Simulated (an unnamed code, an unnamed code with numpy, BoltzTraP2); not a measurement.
# Cd2SeS (invented, CuAu-ordered zincblende type): deformation potentials from strained cells, part 2 of 2

Wanted: volume and shear deformation potentials of Cd2SeS (invented, CuAu-ordered zincblende type), with elastic constants from the same runs. The cell was relaxed beforehand at this level; its volume lies 3.4 % over that of the starting entry.

unnamed code; DFT PBE, scalar-relativistic, plane waves, PAW.

So far. Step 5 (Strained cell: uniform, -0.5 %): The pressure is 0.76 GPa.

### 8. Strained cell: along z, +0.5 %

A stretch along z gives the potentials and stresses for that axis.

The cell differs from the one that the last finished run ended in (a 4.266 → 4.287 Å, c 6.056 → 6.086 Å).

Contents of input.yaml:

```yaml
crystal:
  lattice:
    - [4.2870995362, 0.0, 0.0]
    - [0.0, 4.2870995362, 0.0]
    - [0.0, 0.0, 6.0863630553]
  atoms:
    - { symbol: S, position: [0.0, 0.0, 0.0] }
    - { symbol: Se, position: [0.5, 0.5, 0.5] }
    - { symbol: Cd, position: [0.0, 0.5, 0.2379723589] }
    - { symbol: Cd, position: [0.5, 0.0, 0.7620276411] }
kpoints:
  mp_grid: { grid: [6, 6, 4] }
hamiltonian:
  xc: pbe
scf:
  occupations: { method: gaussian, width: 0.01 }
  n_extra_bands: 8
output:
  forces: true
  stress: true
  eigenvalues: true
  eigenstates: { kpoints: [[0.0, 0.0, 0.0], [0.0, 0.0, 0.0]] }
  write_potential: true
  volumetric_format: npy
relax:
  adjacent_minimum: "off"
  f_tol: 0.002
  max_steps: 30
```

Started as:

```sh
dft run input.yaml --threads 2 --pin off --max-ram 5120MiB --backend cpu --events-out ev --progress --plain --runs-dir out
```

Numbers of over 12 decimals in the logs are rounded to 6 here.

Log:

```text
[...]
Crystal: 4 atoms, lattice volume = 111.863 Å³
Basis set: ecut = 420 eV, 2173 PW (Γ), exchange–correlation on 60×60×90 points (8 copies of the dense FFT grid, shifted against one another)
Bands: 39, of which v1, the nominal top of the filled ones, is band 31 counted from 1 (30 counted from 0)
Symmetry: 8 space group operations
[...]
k-point 29: bands = [... 27 lower, 4.3611, 4.4401, 4.4401, 4.5211, 11.3790, 11.3790, 11.7168, 11.7958, ... 4 higher]
--- Relaxed structure (3 steps of the walk, 3 accepted, 0 SCFs on fresh bases) ---
  F+E_penalty+E_count = -22882.59771961 eV   max|allowed force component| = 8.783e-6 eV/Å
  atoms:
    - { symbol: S, position: [0, 0.0, 0.0] }
    - { symbol: Se, position: [0.5, 0.5, 0.5] }
    - { symbol: Cd, position: [0, 0.5, 0.238077] }
    - { symbol: Cd, position: [0.5, 0.0, 0.761923] }
[key lines of the parts left out:]
SCF converged after 4 iterations
Free energy (F): -22882.597720 eV
Fermi energy:    6.830315 eV
P = ⅓ Tr σ = -0.2432 GPa (-2.432 kbar)
```

Wall time 24 s (2 threads of Intel Xeon Platinum 8259CL at 2.50GHz (Skylake/Cascade Lake), shared host); peak memory 0.49 GiB.

From the run's Fermi level; bands 1 to 31 are filled. Levels at the listed points:

| k1 | k2 | k3 | band 29 (eV) | band 30 (eV) | band 31 (eV) | band 32 (eV) | band 33 (eV) | band 34 (eV) |
| --- | --- | --- | --- | --- | --- | --- | --- | --- |
| 0 | 0 | 0 | -0.4062 | -0.3474 | -0.3474 | 0.3473 | 3.072 | 3.603 |
| 0 | 0 | 0 | -0.4062 | -0.3474 | -0.3474 | 0.3473 | 3.072 | 3.603 |

### 9. Strained cell: along z, -0.5 %

The opposite sign, so that central differences cancel the even orders.

The cell differs from the one that the last finished run ended in (c 6.086 → 6.026 Å).

input.yaml: that of step 8 with these lines changed.

```diff
@@ -4,3 +4,3 @@
     - [0.0, 4.2870995362, 0.0]
-    - [0.0, 0.0, 6.0863630553]
+    - [0.0, 0.0, 6.0258022288]
   atoms:
```

Log:

```text
[...]
Crystal: 4 atoms, lattice volume = 110.750 Å³
Basis set: ecut = 420 eV, 2165 PW (Γ), exchange–correlation on 60×60×90 points (8 copies of the dense FFT grid, shifted against one another)
Bands: 39, of which v1, the nominal top of the filled ones, is band 31 counted from 1 (30 counted from 0)
Symmetry: 8 space group operations
[...]
k-point 29: bands = [... 27 lower, 4.4542, 4.5469, 4.5469, 4.6103, 11.5821, 11.5821, 11.8753, 11.9602, ... 4 higher]
--- Relaxed structure (2 steps of the walk, 2 accepted, 0 SCFs on fresh bases) ---
  F+E_penalty+E_count = -22882.59767135 eV   max|allowed force component| = 1.680e-3 eV/Å
  atoms:
    - { symbol: S, position: [0, 0.0, 0] }
    - { symbol: Se, position: [0.5, 0.5, 0.5] }
    - { symbol: Cd, position: [0, 0.5, 0.237857] }
    - { symbol: Cd, position: [0.5, 0.0, 0.762143] }
[key lines of the parts left out:]
SCF converged after 5 iterations
Free energy (F): -22882.597671 eV
Fermi energy:    6.969691 eV
P = ⅓ Tr σ = 0.2434 GPa (2.434 kbar)
```

Run time: 16 s. Hardware: 2 threads; peak memory 0.48 GiB; 31 s of CPU time.

From the run's Fermi level; bands 1 to 31 are filled. Levels at the listed points:

| k1 | k2 | k3 | band 29 (eV) | band 30 (eV) | band 31 (eV) | band 32 (eV) | band 33 (eV) | band 34 (eV) |
| --- | --- | --- | --- | --- | --- | --- | --- | --- |
| 0 | 0 | 0 | -0.3919 | -0.3631 | -0.3631 | 0.363 | 3.032 | 3.559 |
| 0 | 0 | 0 | -0.3919 | -0.3631 | -0.3631 | 0.363 | 3.032 | 3.559 |

### 10. Deformation potentials

Levels of different cells share no zero. Differences between bands need none; single edges are taken against the potential at the nuclei and a deep semicore band.

This step: DFT PBE, scalar-relativistic, plane waves, PAW (unnamed code with numpy post-processing).

This step gave:

```yaml
modulus_for_uniform_scaling_voigt: 48.9 GPa
conduction_volume_potential: -3.569 eV, from the deepest semicore band
valence_volume_potential: -1.483 eV, from the deepest semicore band
longitudinal_constants: 75.7, 75.7, 60.9 GPa, along x, y and z of the run's Cartesian frame, ions relaxed
bulk_modulus: 48.9 GPa
volume_deformation_potential_of_the_gap: -2.085 eV, dE_gap/dlnV
pressure_coefficient_of_the_gap: 42.7 meV/GPa
```

Central differences at +-0.005; hydro per unit volume strain; mean over a degenerate set; potential at the nuclei: smooth potential under a Gaussian of 0.2 Å, mean over atoms; neither reference gives absolute potentials; axial rows are left out, since a level close to the edge can cross it under strain. Deformation, by row:

```
strain        band  point  kx (Å⁻¹)  ky (Å⁻¹)  kz (Å⁻¹)  dE/d(strain), from the electrostatic potential at the nuclei (eV)  the same from the deepest semicore band (eV)  lowest branch less the mean (eV)  highest branch less the mean (eV)
 hydro  conduction      Γ         0         0         0                                                             -3.955                                        -3.569                                 -                                  -
 hydro     valence      Γ         0         0         0                                                              -1.87                                        -1.483                                 0                                  0
```

One per cent more volume, by uniform scaling, moves the gap of 0.71 eV by -21 meV.

### 11. What came out

| Property | Result |
| --- | --- |
| modulus for uniform scaling (Voigt) | 48.9 GPa |
| conduction volume potential | -3.569 eV, from the deepest semicore band |
| valence volume potential | -1.483 eV, from the deepest semicore band |
| longitudinal constants | 75.7, 75.7, 60.9 GPa, along x, y and z of the run's Cartesian frame, ions relaxed |
| bulk modulus | 48.9 GPa |
| volume deformation potential of the gap | -2.085 eV, dE_gap/dlnV |
| pressure coefficient of the gap | 42.7 meV/GPa |

What this shows: The gap changes by -2.08 eV per unit of uniform volume strain, and by 43 meV per GPa of hydrostatic pressure. Uniform shrinking of the cell opens the gap. Differences between bands need no reference. Shifts of a single edge depend on the reference, and neither one used here is absolute. Spin–orbit coupling is left out, which can shift and split bands of the heavier elements. The structure was built on a prototype and is not known to exist; its stability against other structures was not tested.

[Launcher and loader lines and one remark on files are left out of these logs.]

[Logs are printed without paths, hosts, clocks, repeated set-up lines and the standing remarks that a program may print on its own settings, such as how far it seeks lower states.]

[Hosts, paths, dates, database ids (printed as entryN), source tags and the programs' standing remarks are cut or masked in the printed files.]
